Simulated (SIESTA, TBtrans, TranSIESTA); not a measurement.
# Transport through 5 layers of MgO(001) between Pd(100) leads, part 4 of 5

How does 5 layers of MgO(001) between Pd(100) leads carry current as the voltage rises? The current runs along the third cell vector; the first and last atoms are layers of the leads.

SIESTA 5.4.2, TranSIESTA 5.4.2 and TBtrans 5.4.2; PBE, numerical atomic orbitals (DZP), PseudoDojo norm-conserving files converted to PSML; Green functions with half-infinite leads (the session's first sound run).

So far, transmission at the Fermi level: step 4 (transmission at zero bias) 8.8e-5. Also open channels of the lead: step 4 1.62.

In doubt: a PseudoDojo file used here is known to give poor structures and forces, which bears on pressures, cells, forces and phonons.

**6. The electrode run with other settings**

This step: PBE, numerical atomic orbitals (DZP), PseudoDojo norm-conserving files converted to PSML; periodic bulk run (SIESTA 5.4.2).

System of this step: principal layer of the lead. The cell holds 4 atoms: 4 Pd. Cell: a = 2.786 Å, b = 2.786 Å, c = 7.880 Å, α = 90.0°, β = 90.0°, γ = 90.0°. The structure's axis is c.

ELEC.fdf reads:

```
SystemLabel ELEC
NumberOfAtoms 4
NumberOfSpecies 3
%block ChemicalSpeciesLabel
  1 46 Pd
  2 8 O
  3 12 Mg
%endblock ChemicalSpeciesLabel
LatticeConstant 1.0 Ang
%block LatticeVectors
  2.786001 0.000000 0.000000
  0.000000 2.786001 0.000000
  0.000000 0.000000 7.880000
%endblock LatticeVectors
AtomicCoordinatesFormat Ang
%block AtomicCoordinatesAndAtomicSpecies
  0.000000 0.000000 0.985000 1
  1.393000 1.393000 2.955000 1
  0.000000 0.000000 4.925000 1
  1.393000 1.393000 6.895000 1
%endblock AtomicCoordinatesAndAtomicSpecies
XC.Functional GGA
XC.Authors PBE
PAO.BasisSize DZP
PAO.EnergyShift 0.01 Ry
PAO.SplitNorm 0.15
Mesh.Cutoff 100 Ry
ElectronicTemperature 300 K
Spin non-polarized
MaxSCFIterations 200
SCF.MustConverge true
SCF.DM.Tolerance 0.0001
SCF.H.Tolerance 0.001 eV
SCF.Mixer.Method Pulay
SCF.Mixer.Weight 0.05
SCF.Mixer.History 10
WriteMullikenPop 1
%block kgrid.MonkhorstPack
  10 0 0 0.0
  0 10 0 0.0
  0 0 12 0.0
%endblock kgrid.MonkhorstPack
Diag.ParallelOverK true
TS.HS.Save true
TS.DE.Save true
```

Run with:

```bash
$ OMP_NUM_THREADS=1 mpirun -n 4 siesta ELEC.fdf > main.v0.lead.out
```

The program printed:

```text
[set-up: chosen lines alone; mixer, timer, moment and ruler lines and repeats of a warning are left out throughout]
                           *  WELCOME TO SIESTA  *
reinit: Reading from file ELEC.fdf
reinit: System Label: ELEC
Semicore shell(s) with  8 electrons included in the valence for Pd
Semicore shell(s) with  8 electrons included in the valence for Mg
%block PAO.Basis                 # Define Basis set
# WARNING: This information might be incomplete!
Pd                    5                    # Species label, number of l-shells
 n=4   0   1                         # n, l, Nzeta
   2.568
   1.000
 n=5   0   2                         # n, l, Nzeta
   7.504      5.540
   1.000      1.000
 n=4   1   1                         # n, l, Nzeta
   2.914
   1.000
 n=5   1   1                         # n, l, Nzeta
   7.504
   1.000
 n=4   2   2                         # n, l, Nzeta
   4.908      3.224
   1.000      1.000
O                     2                    # Species label, number of l-shells
 n=2   0   2                         # n, l, Nzeta
   3.532      2.299
   1.000      1.000
 n=2   1   2 P   1                   # n, l, Nzeta, Polarization, NzetaPol
   4.300      2.782
   1.000      1.000
Mg                    4                    # Species label, number of l-shells
 n=2   0   1                         # n, l, Nzeta
   2.332
   1.000
 n=3   0   2                         # n, l, Nzeta
   7.124      5.248
   1.000      1.000
 n=2   1   1                         # n, l, Nzeta
   2.593
   1.000
 n=3   1   1                         # n, l, Nzeta
   7.124
   1.000
%endblock PAO.Basis
siesta: System type = bulk
initatomlists: Number of atoms, orbitals, and projectors:      4    76    72
redata: Spin configuration                          = none
redata: Mesh Cutoff                                 =   100.0000 Ry
redata: Max. number of SCF Iter                     =      200
Total number of electrons:    72.000000
siesta: k-grid: Number of k-points = 660
Attempting to read DM from file... Failed...
InitMesh: MESH = 18 x 18 x 48 = 15552
InitMesh: Mesh cutoff (required, used) =   100.000   102.549 Ry
[...]
iscf     Eharris(eV)        E_KS(eV)     FreeEng(eV)     dDmax    Ef(eV) dHmax(eV)
   scf:    1   -14725.106379   -14742.727709   -14742.746305  0.463341 -4.838487  2.672013
   scf:    2   -14743.096710   -14742.916130   -14742.934946  0.018965 -4.925534  2.334280
   scf:    3   -14743.737063   -14743.515705   -14743.535500  0.126819 -5.527981  0.020674
   scf:    4   -14743.515888   -14743.515862   -14743.535727  0.002478 -5.522799  0.028215
   scf:    5   -14743.515615   -14743.515742   -14743.535835  0.002447 -5.541823  0.001823
   scf:    6   -14743.515734   -14743.515740   -14743.535830  0.000465 -5.544659  0.007132
   scf:    7   -14743.515745   -14743.515744   -14743.535836  0.000428 -5.542334  0.000970
   scf:    8   -14743.515745   -14743.515744   -14743.535836  0.000020 -5.542457  0.000610
SCF Convergence by DM+H criterion
max |DM_out - DM_in|         :     0.0000196329
max |H_out - H_in|      (eV) :     0.0006101262
SCF cycle converged after 8 iterations
[...]
siesta: E_KS(eV) =           -14743.5157
[...]
Max    0.000002    constrained
[...]
siesta: Final energy (eV):
siesta:  Band Struct. =   -2362.980751
siesta:       Kinetic =    4937.175850
siesta:       Hartree =    2873.822114
siesta:         Edftu =       0.000000
siesta:       Eso     =       0.000000
siesta:    Ext. field =       0.000000
siesta:         Exch. =   -2170.349304
siesta:         Corr. =    -130.653484
siesta:     Bulk bias =       0.000000
siesta:   Exch.-corr. =   -2301.002788
siesta:  Ion-electron =  -11145.944915
siesta:       Ion-ion =   -9107.566005
siesta:       Ekinion =       0.000000
siesta: D3 dispersion =       0.000000
siesta:         Total =  -14743.515744
siesta:         Fermi =      -5.542457
[...]
WARNING: BASIS_ENTHALPY and BASIS_HARRIS_ENTHALPY files are deprecated. They will be removed in future releases.
[...]
Mulliken Atomic Populations:
Atom #   charge [q] valence [e]  Species
     1    -0.000000   18.000000  Pd
     2     0.000000   18.000000  Pd
     3    -0.000000   18.000000  Pd
     4     0.000000   18.000000  Pd
--------------------
 Total     0.000000
[...]
Job completed
Job completed
```

The job ended after 11 s (4 MPI ranks of Intel Xeon Platinum 8375C at 2.90GHz (Ice Lake), shared host; peak memory 0.69 GiB).

The run finished with changed settings (mesh = 100); it serves as a test.

**7. Self-consistent junction, 0 V**

This step: PBE, numerical atomic orbitals (DZP), PseudoDojo norm-conserving files converted to PSML; open system by non-equilibrium Green functions (TranSIESTA 5.4.2).

System of this step: 5 layers of MgO(001) between Pd(100) leads. The cell holds 23 atoms: 13 Pd, 5 O and 5 Mg. Its edges and angles: a = 2.786 Å, b = 2.786 Å, c = 36.660 Å, α = 90.0°, β = 90.0°, γ = 90.0°. Regions: left electrode layer, 4 atoms (4 Pd); scattering region, 15 atoms (5 Pd, 5 O and 5 Mg); right electrode layer, 4 atoms (4 Pd). The structure's axis is c.

Changed here: mesh cutoff 100 Ry. The real-space mesh must resolve the hardest pseudopotential. The electrode was run again at this level first.

DEV.fdf reads:

```
SystemLabel DEV
NumberOfAtoms 23
NumberOfSpecies 3
%block ChemicalSpeciesLabel
  1 46 Pd
  2 8 O
  3 12 Mg
%endblock ChemicalSpeciesLabel
LatticeConstant 1.0 Ang
%block LatticeVectors
  2.786001 0.000000 0.000000
  0.000000 2.786001 0.000000
  0.000000 0.000000 36.660000
%endblock LatticeVectors
AtomicCoordinatesFormat Ang
%block AtomicCoordinatesAndAtomicSpecies
  0.000000 0.000000 0.985000 1
  1.393000 1.393000 2.955000 1
  0.000000 0.000000 4.925000 1
  1.393000 1.393000 6.895000 1
  0.000000 0.000000 8.865000 1
  1.393000 1.393000 10.835000 1
  1.393000 1.393000 12.985000 2
  0.000000 0.000000 12.985000 3
  0.000000 0.000000 15.165000 2
  1.393000 1.393000 15.165000 3
  1.393000 1.393000 17.345000 2
  0.000000 0.000000 17.345000 3
  0.000000 0.000000 19.525000 2
  1.393000 1.393000 19.525000 3
  1.393000 1.393000 21.705000 2
  0.000000 0.000000 21.705000 3
  1.393000 1.393000 23.855000 1
  0.000000 0.000000 25.825000 1
  1.393000 1.393000 27.795000 1
  0.000000 0.000000 29.765000 1
  1.393000 1.393000 31.735000 1
  0.000000 0.000000 33.705000 1
  1.393000 1.393000 35.675000 1
%endblock AtomicCoordinatesAndAtomicSpecies
XC.Functional GGA
XC.Authors PBE
PAO.BasisSize DZP
PAO.EnergyShift 0.01 Ry
PAO.SplitNorm 0.15
Mesh.Cutoff 100 Ry
ElectronicTemperature 300 K
Spin non-polarized
MaxSCFIterations 200
SCF.MustConverge true
SCF.DM.Tolerance 0.002
SCF.H.Tolerance 0.03 eV
TS.SCF.DM.Tolerance 0.0001
TS.SCF.H.Tolerance 2.205e-04 Ry
SCF.Mixer.Method Pulay
SCF.Mixer.Weight 0.05
SCF.Mixer.History 10
WriteMullikenPop 1
%block kgrid.MonkhorstPack
  10 0 0 0.0
  0 10 0 0.0
  0 0 2 0.0
%endblock kgrid.MonkhorstPack
%block TS.Elecs
  Left
  Right
%endblock TS.Elecs
%block TS.Elec.Left
  HS ELEC.TSHS
  DM-init bulk
  chemical-potential Left
  semi-inf-direction -A3
  electrode-position 1
  bulk true
  Eta 0.0001 eV
  Out-of-core true
  tbt.Out-of-core false
%endblock TS.Elec.Left
%block TS.Elec.Right
  HS ELEC.TSHS
  DM-init bulk
  chemical-potential Right
  semi-inf-direction +A3
  electrode-position end -1
  bulk true
  Eta 0.0001 eV
  Out-of-core true
  tbt.Out-of-core false
%endblock TS.Elec.Right
%block TS.ChemPots
  Left
  Right
%endblock TS.ChemPots
%block TS.ChemPot.Left
  mu V/2
  contour.eq
    begin
      C-Left
      T-Left
    end
%endblock TS.ChemPot.Left
%block TS.Contour.C-Left
  part circle
  from -110.0 eV + V/2 to -10 kT + V/2
  points 40
  method g-legendre
%endblock TS.Contour.C-Left
%block TS.Contour.T-Left
  part tail
  from prev to inf
  points 10
  method g-fermi
%endblock TS.Contour.T-Left
%block TS.ChemPot.Right
  mu -V/2
  contour.eq
    begin
      C-Right
      T-Right
    end
%endblock TS.ChemPot.Right
%block TS.Contour.C-Right
  part circle
  from -110.0 eV - V/2 to -10 kT - V/2
  points 40
  method g-legendre
%endblock TS.Contour.C-Right
%block TS.Contour.T-Right
  part tail
  from prev to inf
  points 10
  method g-fermi
%endblock TS.Contour.T-Right
TS.Elecs.Neglect.Principal true
TS.Contours.Eq.Pole 2.5 eV
%block TS.Contours.nEq
  neq
%endblock TS.Contours.nEq
%block TS.Contour.nEq.neq
  part line
  from -|V|/2 - 5 kT to |V|/2 + 5 kT
  delta 0.02 eV
  method mid-rule
%endblock TS.Contour.nEq.neq
Diag.ParallelOverK true
SaveElectrostaticPotential true
DM.UseSaveDM true
SolutionMethod transiesta
TS.Voltage 0 eV
TS.SCF.dQ.Converge false
TS.Contours.nEq.Eta 0.005 eV
```

Run with:

```bash
$ OMP_NUM_THREADS=1 mpirun -n 4 siesta DEV.fdf > main.v0.scf0.out
```

The program printed:

```text
[set-up: chosen lines alone; mixer, timer, moment and ruler lines and repeats of a warning are left out throughout]
                           *  WELCOME TO SIESTA  *
reinit: Reading from file DEV.fdf
reinit: System Label: DEV
Semicore shell(s) with  8 electrons included in the valence for Pd
Semicore shell(s) with  8 electrons included in the valence for Mg
# WARNING: This information might be incomplete!
siesta: System type = bulk
initatomlists: Number of atoms, orbitals, and projectors:     23   357   339
redata: Spin configuration                          = none
redata: Mesh Cutoff                                 =   100.0000 Ry
redata: Max. number of SCF Iter                     =      200
Total number of electrons:   314.000000
siesta: k-grid: Number of k-points = 116
Electrode: Left has very few k-points in the semi-infinite direction, at least 20 is recommended.
ts: Voltage                                         =    0.0000 Volts
ts: Electronic temperature                          =  300.000000 K
ts: Solution method                                 =    BTD
ts:           >> Electrodes <<
ts: >> Left
ts:   Semi-infinite direction for electrode         = negative wrt. E3
ts:   Chemical shift                                =    0.000000 eV
ts:   Electronic temperature                        =  300.000000 K
ts:   Bulk H, S in electrode region                 =    T
ts: >> Right
ts:   Semi-infinite direction for electrode         = positive wrt. E3
ts:   Chemical shift                                =    0.000000 eV
ts:   Electronic temperature                        =  300.000000 K
ts:   Bulk H, S in electrode region                 =    T
ts:            >> Residual contour <<
ts:    Number of poles                              =   16
ts:          >> Equilibrium contour <<
 Left principal cell is perfect!
 Right principal cell is perfect!
Attempting to read DM, EDM from TSDE file... Failed...
Attempting to read DM from file... Failed...
transiesta: Initialization run using siesta
InitMesh: MESH = 18 x 18 x 240 = 77760
InitMesh: Mesh cutoff (required, used) =   100.000   115.368 Ry
[...]
iscf     Eharris(eV)        E_KS(eV)     FreeEng(eV)     dDmax    Ef(eV) dHmax(eV)
   scf:    1   -58133.307319   -58244.303667   -58244.365569  1.432718 -4.845821 20.562931
   scf:    2   -57567.453502   -58028.893610   -58028.945032  0.304139 -4.607922231.856748
   scf:    3   -58261.107432   -58246.987838   -58247.052460  0.242911 -4.968198 14.079022
   scf:    4   -58171.870498   -58223.758622   -58223.823943  0.079071 -4.968689 60.033366
   scf:    5   -58246.000667   -58247.897675   -58247.959360  0.052918 -4.989738 10.691871
   scf:    6   -58246.664879   -58250.556131   -58250.621641  0.174578 -5.366391 31.051223
   scf:    7   -58248.568566   -58249.799140   -58249.864889  0.024375 -5.388563 36.008100
   scf:    8   -58249.700245   -58250.015900   -58250.080100  0.045497 -5.404831 33.231711
   scf:    9   -58253.804176   -58254.318266   -58254.382415  0.088433 -5.620029  5.973281
   scf:   10   -58254.457076   -58254.550157   -58254.615390  0.044618 -5.719334  2.145884
   scf:   11   -58254.570627   -58254.571550   -58254.636643  0.008572 -5.724356  0.602605
   scf:   12   -58254.560741   -58254.570849   -58254.635896  0.004635 -5.722435  2.080600
   scf:   13   -58254.610632   -58254.593922   -58254.659134  0.012593 -5.707180  1.280823
   scf:   14   -58254.597492   -58254.604189   -58254.669777  0.017884 -5.699294  0.861749
   scf:   15   -58254.607261   -58254.606778   -58254.672344  0.001574 -5.700649  0.140702
   scf:   16   -58254.606819   -58254.606899   -58254.672522  0.001976 -5.698501  0.258812
   scf:   17   -58254.607426   -58254.607234   -58254.672877  0.001159 -5.699055  0.091163
   scf:   18   -58254.607507   -58254.607447   -58254.673091  0.002127 -5.698035  0.095479
   scf:   19   -58254.607487   -58254.607495   -58254.673157  0.000931 -5.698591  0.030985
   scf:   20   -58254.607471   -58254.607486   -58254.673155  0.000357 -5.698708  0.019378
SCF Convergence by DM+H criterion
max |DM_out - DM_in|         :     0.0003573079
max |H_out - H_in|      (eV) :     0.0193776427
SCF cycle converged after 20 iterations
[...]
*  WELCOME TO TRANSIESTA  *
[...]
transiesta: Initializing bulk DM in electrodes.
[...]
transiesta: Charge distribution, target =    314.00000
Total charge                  [Q]  :    314.00427
Device                        [D]  :    169.40684
Left                          [E1] :    71.40071
Left                 / device [C1] :     0.60253
Right                         [E2] :    71.40071
Right                / device [C2] :     0.59418
Other                         [O]  :      0.59929
Excess charge                [dQ]  :  4.26815E-03
ts-q:         D        E1        C1        E2        C2         dQ
ts-q:   169.516    71.401     0.548    71.401     0.606  0.707E-01
[...]
iscf     Eharris(eV)        E_KS(eV)     FreeEng(eV)     dDmax    Ef(eV) dHmax(eV)
ts-scf:    1   -68398.943570   -68398.459327   -68398.459327  0.042854 -5.698708  5.713301
ts-q:   523.282    71.401     0.767    71.401  -712.306 -0.359E+03
[... further lines left out ...]
ts-q:   169.410    71.401     0.594    71.401     0.596  0.432E-03
ts-scf:   24   -68397.683840   -68397.655473   -68397.655473  0.000812 -5.698708  0.031961
ts-q:   169.409    71.401     0.594    71.401     0.596 -0.129E-04
ts-scf:   25   -68397.602308   -68397.629048   -68397.629048  0.001436 -5.698708  0.042408
ts-q:   169.409    71.401     0.594    71.401     0.596  0.688E-04
ts-scf:   26   -68397.632978   -68397.630989   -68397.630989  0.000161 -5.698708  0.032043
ts-q:   169.409    71.401     0.594    71.401     0.596 -0.428E-04
ts-scf:   27   -68397.610484   -68397.620771   -68397.620771  0.000254 -5.698708  0.022672
ts-q:   169.409    71.401     0.594    71.401     0.596 -0.110E-03
ts-scf:   28   -68397.608054   -68397.614434   -68397.614434  0.000361 -5.698708  0.009987
ts-q:   169.409    71.401     0.594    71.401     0.596  0.148E-03
ts-scf:   29   -68397.632369   -68397.623324   -68397.623324  0.000070 -5.698708  0.011392
ts-q:   169.409    71.401     0.594    71.401     0.596  0.811E-04
ts-scf:   30   -68397.623666   -68397.623515   -68397.623515  0.000044 -5.698708  0.006311
ts-q:   169.409    71.401     0.594    71.401     0.596  0.801E-04
ts-scf:   31   -68397.625305   -68397.624410   -68397.624410  0.000040 -5.698708  0.007189
ts-q:   169.409    71.401     0.594    71.401     0.596  0.569E-04
ts-scf:   32   -68397.624192   -68397.624308   -68397.624308  0.000039 -5.698708  0.006026
ts-q:   169.409    71.401     0.594    71.401     0.596  0.186E-03
ts-scf:   33   -68397.628739   -68397.626485   -68397.626485  0.000083 -5.698708  0.003929
ts-q:   169.409    71.401     0.594    71.401     0.596  0.185E-03
ts-scf:   34   -68397.628107   -68397.627297   -68397.627297  0.000089 -5.698708  0.005800
ts-q:   169.409    71.401     0.594    71.401     0.596  0.181E-03
ts-scf:   35   -68397.625649   -68397.626474   -68397.626474  0.000092 -5.698708  0.000944
SCF Convergence by DM+H criterion
max |DM_out - DM_in|         :     0.0000921128
max |H_out - H_in|      (eV) :     0.0009435653
     Q(TS) - Q(dev)          :     0.0001813715
SCF cycle converged after 35 iterations
[...]
siesta: E_KS(eV) =           -58254.5696
[...]
Max    1.978983    constrained
[...]
Max    1.978983    constrained
[...]
transiesta: Charge distribution, target =    314.00000
Total charge                  [Q]  :    314.00018
Device                        [D]  :    169.40910
Left                          [E1] :    71.40071
Left                 / device [C1] :     0.59402
Right                         [E2] :    71.40071
Right                / device [C2] :     0.59636
Other                         [O]  :      0.59929
Excess charge                [dQ]  :  1.81371E-04
[...]
siesta: Final energy (eV):
siesta:  Band Struct. =  -10585.651461
siesta:       Kinetic =   22239.644684
siesta:       Hartree =   19183.517427
siesta:         Edftu =       0.000000
siesta:       Eso     =       0.000000
siesta:    Ext. field =       0.000000
siesta:         Exch. =   -8629.620893
siesta:         Corr. =    -521.874502
siesta:     Bulk bias =       0.000000
siesta:   Exch.-corr. =   -9151.495395
siesta:  Ion-electron =  -62939.811177
siesta:       Ion-ion =  -27586.425126
siesta:       Ekinion =       0.000000
siesta: D3 dispersion =       0.000000
siesta:         Total =  -58254.569587
ts:         E-dN  =       0.000000
ts:     Band Stru =   -5851.697697
ts:       Kinetic =   12370.057615
ts:      Ion-elec =  -63213.280996
ts:         Total =  -68397.626474
siesta:         Fermi =      -5.698708
siesta: Atomic forces (eV/Ang):
siesta:      1   -0.000002   -0.000002    0.002676
siesta:      2    0.000001    0.000001    0.008244
siesta:      3   -0.000002   -0.000003    0.070884
siesta:      4    0.000002    0.000002   -0.251548
siesta:      5   -0.000002   -0.000001   -0.035143
siesta:      6    0.000000    0.000002   -1.298033
siesta:      7    0.000006    0.000006    1.978983
siesta:      8   -0.000008   -0.000009   -0.809388
siesta:      9   -0.000009   -0.000007    0.098103
siesta:     10    0.000014    0.000013   -0.386651
siesta:     11    0.000006    0.000005   -0.018004
siesta:     12   -0.000007   -0.000008    0.097524
siesta:     13   -0.000009   -0.000007   -0.090308
siesta:     14    0.000019    0.000018    0.527698
siesta:     15    0.000048    0.000047   -1.948112
siesta:     16   -0.000008   -0.000009    0.270581
siesta:     17    0.000001    0.000002    1.315926
siesta:     18   -0.000002   -0.000002    0.252062
siesta:     19    0.000001    0.000002   -0.029363
siesta:     20   -0.000002   -0.000002    0.072251
siesta:     21    0.000000    0.000000   -0.071487
siesta:     22   -0.000002   -0.000002   -0.016868
siesta:     23    0.000001    0.000001   -0.002689
siesta: ----------------------------------------
siesta:    Tot    0.000047    0.000047   -0.262662
[...]
WARNING: BASIS_ENTHALPY and BASIS_HARRIS_ENTHALPY files are deprecated. They will be removed in future releases.
[...]
Mulliken Atomic Populations:
Atom #   charge [q] valence [e]  Species
     1    -0.000000   18.000000  Pd
     2     0.000029   17.999971  Pd
     3     0.000292   17.999708  Pd
     4     0.002316   17.997684  Pd
     5     0.023754   17.976246  Pd
     6    -0.000648   18.000648  Pd
     7    -1.018869    7.018869  O
     8     1.018200    8.981800  Mg
     9    -1.087943    7.087943  O
    10     1.065645    8.934355  Mg
    11    -1.083959    7.083959  O
    12     1.078286    8.921714  Mg
    13    -1.087946    7.087946  O
    14     1.065633    8.934367  Mg
    15    -1.019033    7.019033  O
    16     1.017866    8.982134  Mg
    17     0.000172   17.999828  Pd
    18     0.019148   17.980852  Pd
    19     0.005412   17.994588  Pd
    20     0.001718   17.998282  Pd
    21    -0.000232   18.000232  Pd
    22    -0.000019   18.000019  Pd
    23     0.000000   18.000000  Pd
--------------------
 Total    -0.000181
[...]
Job completed
Job completed
```

Elapsed: 5.7 min, on 4 MPI ranks; peak memory 0.92 GiB.

The run finished with changed settings (mesh = 100); it serves as a test.

Side by side:

| quantity | this run | sound run | difference |
| --- | --- | --- | --- |
| excess charge of the open region (e) | 1.810e-4 | 2.000e-4 | -1.9e-5 |

[end of part 4 of 5]

[Logs are printed without paths, hosts, clocks, repeated set-up lines and the standing remarks that a program may print on its own settings, such as how far it seeks lower states.]

[Hosts, paths, dates, database ids (printed as entryN), source tags and the programs' standing remarks are cut or masked in the printed files.]

[The hand estimate by Mott's formula is printed only where it lies within 25 % of the full integral.]
